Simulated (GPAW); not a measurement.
# 3d dopants in GaAs: moments across the series

One cation of GaAs is replaced by one 3d element after another. What moment does each carry?

Method: PBE; plane waves with GPAW's PAW setups, scalar-relativistic, in GPAW 26.7.0.

## Step 1: The structure

The structure is tetragonal, space group P-42m (No. 111). Conventional cell: a = 11.306 Å, b = 11.306 Å, c = 5.653 Å, α = 90.00°, β = 90.00°, γ = 90.00°. Nearest to Ti lie 4 As at 2.45 Å. Nearest to As lie 3 Ga at 2.45 Å and 1 Ti at 2.45 Å. Nearest to Ga lie 4 As at 2.45 Å. Nearest to As lie 4 Ga at 2.45 Å. Ga has 4 As at 2.45 Å nearest. As has 4 Ga at 2.45 Å nearest. Model cell: substitutional dopants on the host's lattice, its constants typed without a cited source, atoms not relaxed. Farther neighbours are not listed.

This is the first member shown.

## Step 2: The first member

This run shows input and output; the others differ as the table says.

order1.py

```python
import json
import numpy as np
from ase import Atoms
from ase.parallel import paropen, parprint
from gpaw import GPAW

atoms = Atoms(['Ti', 'As', 'Ga', 'As', 'Ga', 'As', 'Ga', 'As', 'Ga', 'As', 'Ga', 'As', 'Ga', 'As', 'Ga', 'As', 'Ga', 'As', 'Ga', 'As', 'Ga', 'As', 'Ga', 'As', 'Ga', 'As', 'Ga', 'As', 'Ga', 'As', 'Ga', 'As'],
    cell=[[11.306, 0.0, 0.0],
         [0.0, 11.306, 0.0],
         [0.0, 0.0, 5.653]],
    scaled_positions=[[0.0, 0.0, 0.0],
         [0.125, 0.125, 0.25],
         [0.0, 0.25, 0.5],
         [0.125, 0.375, 0.75],
         [0.25, 0.0, 0.5],
         [0.375, 0.125, 0.75],
         [0.25, 0.25, 0.0],
         [0.375, 0.375, 0.25],
         [0.0, 0.5, 0.0],
         [0.125, 0.625, 0.25],
         [0.0, 0.75, 0.5],
         [0.125, 0.875, 0.75],
         [0.25, 0.5, 0.5],
         [0.375, 0.625, 0.75],
         [0.25, 0.75, 0.0],
         [0.375, 0.875, 0.25],
         [0.5, 0.0, 0.0],
         [0.625, 0.125, 0.25],
         [0.5, 0.25, 0.5],
         [0.625, 0.375, 0.75],
         [0.75, 0.0, 0.5],
         [0.875, 0.125, 0.75],
         [0.75, 0.25, 0.0],
         [0.875, 0.375, 0.25],
         [0.5, 0.5, 0.0],
         [0.625, 0.625, 0.25],
         [0.5, 0.75, 0.5],
         [0.625, 0.875, 0.75],
         [0.75, 0.5, 0.5],
         [0.875, 0.625, 0.75],
         [0.75, 0.75, 0.0],
         [0.875, 0.875, 0.25]],
    pbc=True,
    magmoms=[1.0, 0.0, 0.0, 0.0, 0.0, 0.0, 0.0, 0.0, 0.0, 0.0, 0.0, 0.0, 0.0, 0.0, 0.0, 0.0, 0.0, 0.0, 0.0, 0.0, 0.0, 0.0, 0.0, 0.0, 0.0, 0.0, 0.0, 0.0, 0.0, 0.0, 0.0, 0.0])
atoms.calc = GPAW(mode={'name': 'pw', 'ecut': 450},
    xc='PBE',
    kpts={'size': (3, 3, 5), 'gamma': True},
    occupations={'name': 'fermi-dirac', 'width': 0.05},
    convergence={'density': 1e-05, 'energy': 1e-05},
    maxiter=200,
    mixer={'name': 'pulay', 'beta': 0.05, 'nmaxold': 6, 'weight': 50},
    symmetry={'tolerance': 1e-4},
    txt='order1.txt')
e = atoms.get_potential_energy(force_consistent=True)
res = {'free_energy': e, 'energy_sigma0': atoms.get_potential_energy(), 'fermi_energy': atoms.calc.get_fermi_level()}
res['moments'] = atoms.get_magnetic_moments().tolist()
res['total'] = atoms.get_magnetic_moment()
parprint('site moments (muB):', np.round(res['moments'], 3))
parprint(f"total moment: {res['total']:.3f} muB")
parprint(f'free energy: {e:.6f} eV')
atoms.calc.write('order1.gpw')
with paropen('results.json', 'w') as f:
    json.dump(res, f)
```

Started as:

```sh
> OMP_NUM_THREADS=1 mpirun -n 4 gpaw python order1.py > order1.log
```

Numbers of over 12 decimals in the logs are rounded to 6 here.

The program printed:

```text
site moments (muB): [ 0.616 -0.011  0.01   0.001  0.01   0.001  0.004 -0.     0.     0.001
  0.01  -0.011 -0.    -0.     0.004  0.001  0.     0.001 -0.    -0.
  0.01  -0.011  0.004  0.001  0.001 -0.    -0.     0.001 -0.     0.001
  0.004 -0.011]
total moment: 0.997 muB
free energy: -134.724141 eV

--- order1.txt ---
Input parameters:
  mode=PW(ecut=450),
  convergence={'density': 1e-05, 'energy': 1e-05},
  kpts=MonkhorstPack(size=(3, 3, 5), gamma=True),
  maxiter=200,
  mixer=Pulay(name='pulay', nmaxold=6, beta=0.05, weight=50, sigma=0.015, g_ss=None),
  occupations=Occupations(name='fermi-dirac', width=0.05),
  symmetry=Symmetry(tolerance=0.0001),
  xc=XC(name='PBE')

Diagonalizing LCAO Hamiltonian
Converting LCAO to pw mode
        .---------------------------.
       /|                           |
      / |                           |
     /  |  As            As         |
    /   |       As            As    |
   /  Ga|           Ga              |
  /    As         As As         As  |
 *      .--Ga-------------Ga--------.
 |     / As As         As As       /
 | Ga /      Ga  Ga        Ga     /
 |   Ga Ga    As   Ga Ga    As   /
 |  /As            As           /
 | /      Ga            Ga     /
 |/                           /
 Ti------------Ga------------*

Atoms  # Å, Bohr magnetons
|    | symbol |        x |        y |        z |    initial magnetic moments |
|----|--------|----------|----------|----------|-----------------------------|
|  0 |     Ti | 0.000000 | 0.000000 | 0.000000 | ( 0.0000,  0.0000,  1.0000) |
|  1 |     As | 1.413250 | 1.413250 | 1.413250 | ( 0.0000,  0.0000,  0.0000) |
[...]
Zero:              0.188300
  External:          0.000000
  Xc:             -184.556710
  Entropy:          -0.037851
  Spinorbit:         0.000000
  ----------------------------
  Free energy:    -134.724141
  Extrapolated:   -134.705215

dipole moment: (-122.438558, -122.438558, -118.951515)  # |e|*Ang

Total magnetic moment: (0.000000, 0.000000, 0.997029)

Local magnetic moments
|        x |        y |         z |
|----------|----------|-----------|
| 0.000000 | 0.000000 |  0.616174 |  # Ti   0
| 0.000000 | 0.000000 | -0.011102 |  # As   1
| 0.000000 | 0.000000 |  0.010120 |  # Ga   2
| 0.000000 | 0.000000 |  0.001271 |  # As   3
| 0.000000 | 0.000000 |  0.010120 |  # Ga   4
[...]
| 0.000000 | 0.000000 | -0.000039 |  # Ga  28
| 0.000000 | 0.000000 |  0.001271 |  # As  29
| 0.000000 | 0.000000 |  0.004120 |  # Ga  30
| 0.000000 | 0.000000 | -0.011102 |  # As  31

Fermi level: 5.584
Eigenvalues  # (at kpt = [0.000, 0.000, 0.000])
| band index |      eig [eV] | occ [0-1] |      eig [eV] | occ [0-1] |
|------------|---------------|-----------|---------------|-----------|
|          0 |       -51.964 |     1.000 |       -51.283 |     1.000 |
|        ... |               |           |               |           |
|         61 |         3.590 |     1.000 |         3.652 |     1.000 |
|         62 |         3.733 |     1.000 |         3.751 |     1.000 |
|         63 |         3.733 |     1.000 |         3.769 |     1.000 |
|         64 |         3.751 |     1.000 |         3.769 |     1.000 |
[...]
|         74 |         6.779 |     0.000 |         6.785 |     0.000 |
|         75 |         6.850 |     0.000 |         6.884 |     0.000 |
|         76 |         6.860 |     0.000 |         6.933 |     0.000 |
|        ... |               |           |               |           |
|         86 |         8.118 |     0.000 |         8.159 |     0.000 |

No gap
No difference between direct/indirect transitions

[key lines of the parts left out:]
Converged in 30 steps
```

Elapsed: 7.4 min, on 4 MPI ranks of Arm Neoverse V2, shared host; peak memory 2.2 GiB.

After 30 cycles the largest moment stands at 0.616 μB.

## Step 3: The series

All use a 3×3×5 mesh. Each dopant starts with a moment; a run without spin polarisation gives the energy that the moment gains.

| dopant | moment in its sphere (μB) | net moment (μB a cell) | largest moment elsewhere (μB) | gain by spin polarisation (meV) |
| --- | --- | --- | --- | --- |
| Ti | +0.62 | 1.00 | -0.01 | 92 |
| V | +1.75 | 2.00 | -0.03 | 653 |
| Cr | +2.83 | 3.00 | -0.05 | 901 |
| Mn | +3.61 | 4.00 | -0.03 | 1123 |
| Fe | +3.16 | 4.47 | +0.04 | 724 |
| Co | +1.72 | 2.02 | +0.01 | 435 |
| Ni | +1.02 | 2.18 | +0.06 | 88 |
| Cu | -0.00 | 0.00 | -0.00 | -0 |

## Step 4: Results

| Property | Result |
| --- | --- |
| largest net moment | 4.47 μB (Fe) |
| within 0.02 of a whole number of μB | Ti 1.00, V 2.00, Cr 3.00, Mn 4.00 |
| no settled moment | Cu |

What this shows: The net moment is largest for Fe, 4.47 μB, and vanishes or is a mere residue for Cu. Ti, V, Cr and Mn give a whole number of μB, as a fixed count of unpaired electrons does. Each dopant had one start, so another spin state can lie lower; in so small a cell the dopant levels widen into bands, and with the smearing this can quench a moment. The atoms were not relaxed, which can shift moments and couplings. Trends hold for the rows shown; the series may have further members. Spin–orbit coupling is left out.

[Logs and program files are shortened in this print: banners, set-up blocks, solver, clock and traceback lines can be left out without a mark of their own.]

[Logs are printed without paths, hosts, clocks, repeated set-up lines and the standing remarks that a program may print on its own settings, such as how far it seeks lower states.]

[Hosts, paths, dates, database ids (printed as entryN), source tags and the programs' standing remarks are cut or masked in the printed files.]

[Where a cell is said to come from a database of computed structures, the database is the Materials Project.]
